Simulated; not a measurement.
# Squeezing and shearing random wurtzite alloy of AlN and GaN (72 atoms): runs compared

Aim: relax random wurtzite alloy of AlN and GaN (72 atoms), then change its volume and shape to read moduli from the stress.

Computed with an electronic-structure code: Kohn-Sham DFT, PBE, PAW (set soft_1), plane waves.

## Step 1: The cell as built

The cell holds 72 atoms: 18 Ga, 36 N and 18 Al. Its edges and angles: a = 9.451 Å, b = 9.452 Å, c = 10.167 Å, α = 90.0°, β = 90.0°, γ = 120.0°. It derives from AlN (wurtzite) and GaN, repeated 3×3×2. Wurtzite AlN, 3 x 3 x 2 conventional cells, 18 of 36 Al sites given to Ga at random (x = 0.500), lattice by Vegard's rule (a = 3.151 Å, c = 5.083 Å); not relaxed, displaced by a Gaussian of 0.02 Å.

What the set-up can't give: Only the Γ point is sampled.

## Step 2: The reference run

The reference is a single point at the end of the relaxation.

Every strained cell starts from the geometry of this run, and its atoms are relaxed with the cell held.

Its input, with most atom lines left out:

```yaml
crystal:
  lattice:
    - [9.54272, 5.0e-05, 5.0e-05]
    - [-4.77131, 8.26311, -4.0e-05]
    - [5.0e-05, -2.0e-05, 10.22635]
  atoms:
    - { symbol: Ga, position: [0.00256, 0.00264, 0.00044] }
    - { symbol: "N", position: [0.11469, 0.22911, 0.06086] }
    - { symbol: Al, position: [0.11355, 0.22449, 0.24803] }
    - { symbol: "N", position: [0.0067, 0.00448, 0.30501] }
    - { symbol: Ga, position: [0.00119, 0.00211, 0.49827] }
    - { symbol: "N", position: [0.112, 0.22343, 0.56693] }
    - { symbol: Al, position: [0.11392, 0.22596, 0.75353] }
    [... atom lines 8 to 72 left out ...]
kpoints:
  mp_grid: { grid: [1, 1, 1] }
hamiltonian:
  xc: pbe
  pseudopotentials: { kind: paw, paw: { folder: soft_1 } }
scf:
  occupations: { method: fixed }
output:
  forces: true
  stress: true
  populations: true
  dos:
    method: { smearing: { sigma: 0.15 } }
    de: 0.1
    projected: { site_lists: { Al: [Al], Ga: [Ga], "N": ["N"] } }
  eigenvalues: true
  write_density: true
  write_potential: true
  volumetric_format: npy
  elf: true
```

| Quantity | Value |
| --- | --- |
| free energy per atom | -1272.9799 eV/atom |
| r.m.s. force component | 0.00074 eV/Å |
| pressure | -0.002098 GPa |

Filled and empty levels are parted by 2.73 eV at Γ alone; the mesh holds the band edges only if they fold onto it, so the gap at this level can be narrower or closed, while semilocal functionals tend to narrow gaps against experiment.

## Step 3: The runs

Each row is one run, on 4 threads of Arm Neoverse V1, shared host. The free energy is the program's total, comparable only between runs with the same functional, potentials and atoms.

| run | atoms | outcome | ionic steps, all passes | free energy (eV) | time | host memory (GiB) |
| --- | --- | --- | --- | --- | --- | --- |
| Single point at the start | 72 | converged | - | -91652.603 | 8 s | 0.97 |
| Cell and atoms relaxed | 72 | converged | 7 | -91654.550 | 45 s | 0.98 |
| Single point at the relaxed geometry | 72 | converged | - | -91654.550 | 14 s | 1.0 |
| Volume -3 % | 72 | converged | 2 | -91654.111 | 17 s | 1.0 |
| Volume +3 % | 72 | converged | 2 | -91654.151 | 18 s | 1.1 |
| Volume -6 % | 72 | converged | 2 | -91652.700 | 18 s | 1.0 |
| Volume +6 % | 72 | converged | 2 | -91653.038 | 20 s | 1.1 |
| Volume -10 % | 72 | converged | 3 | -91649.021 | 25 s | 1.0 |
| Stretched by 1 % along x | 72 | converged | 3 | -91654.464 | 26 s | 1.1 |
| Compressed by 1 % along x | 72 | converged | 3 | -91654.460 | 26 s | 1.1 |
| Sheared by 2 % in xy | 72 | converged | 3 | -91654.437 | 27 s | 1.1 |

In some runs the program notes that the SCF threshold is loose for the stress.

## Step 4: Pressure against volume

Atoms are relaxed at each volume, in the scaled cell.

| volume change (%) | volume (Å³/atom) | energy change (meV/atom) | pressure (GPa) | largest move on relaxing (Å) | bonds | gap (eV) |
| --- | --- | --- | --- | --- | --- | --- |
| -10 | 10.080 | 76.79 | 24.06 | 0.01 | 144 | 3.52 |
| -6 | 10.528 | 25.70 | 12.94 | 0.00 | 144 | 3.19 |
| -3 | 10.864 | 6.09 | 5.97 | 0.00 | 144 | 2.96 |
| +0 | 11.200 | 0.00 | 0.00 | - | 144 | 2.73 |
| +3 | 11.536 | 5.55 | -5.13 | 0.00 | 144 | 2.51 |
| +6 | 11.872 | 21.00 | -9.50 | 0.00 | 144 | 2.30 |

## Step 5: Uniaxial strain and shear

Stress (GPa, compression positive) less that of the relaxed cell, atoms relaxed:

| strain | xx | yy | zz | xy | energy change (meV/atom) |
| --- | --- | --- | --- | --- | --- |
| stretched by 1 % along x | -3.441 | -1.166 | -0.869 | -0.001 | 1.19 |
| compressed by 1 % along x | 3.595 | 1.222 | 0.914 | 0.000 | 1.24 |
| sheared by 2 % in xy | -0.045 | 0.066 | -0.018 | -2.307 | 1.57 |

## Step 6: Findings

The bulk modulus, from the slope of pressure against ln V over the three points nearest the relaxed volume, is 185 GPa; a quadratic over all points gives a pressure derivative of about 4.4. The gap goes from 3.52 eV at the smallest volume to 2.30 eV at the largest, -7.5 eV per unit of ln V by a straight line, on the run's k-points. In the Cartesian axes of the cell, finite differences give C11 = 352, C12 = 119, C13 = 89.2 and C66 = 115 GPa (the shear of 2 % is the engineering strain, εxy = 0.01).

Caveats: Strains are finite and relaxations stop at the force tolerance of the input, which can leave moduli too stiff; they are those of a static cell at zero temperature. Volumes are changed with the cell's shape held, so in an anisotropic solid the modulus lies over the one under free hydrostatic load. The program notes that the SCF threshold of the relaxations is loose for the stress. The host structure and its lattice constant were typed by rule, without a check against the phase diagram.

The DFT runs together took 4.1 min of wall time.

[Logs are printed without paths, hosts, clocks, repeated set-up lines and the standing remarks that a program may print on its own settings, such as how far it seeks lower states.]

[Hosts, paths, dates, database ids (printed as entryN), source tags and the programs' standing remarks are cut or masked in the printed files.]
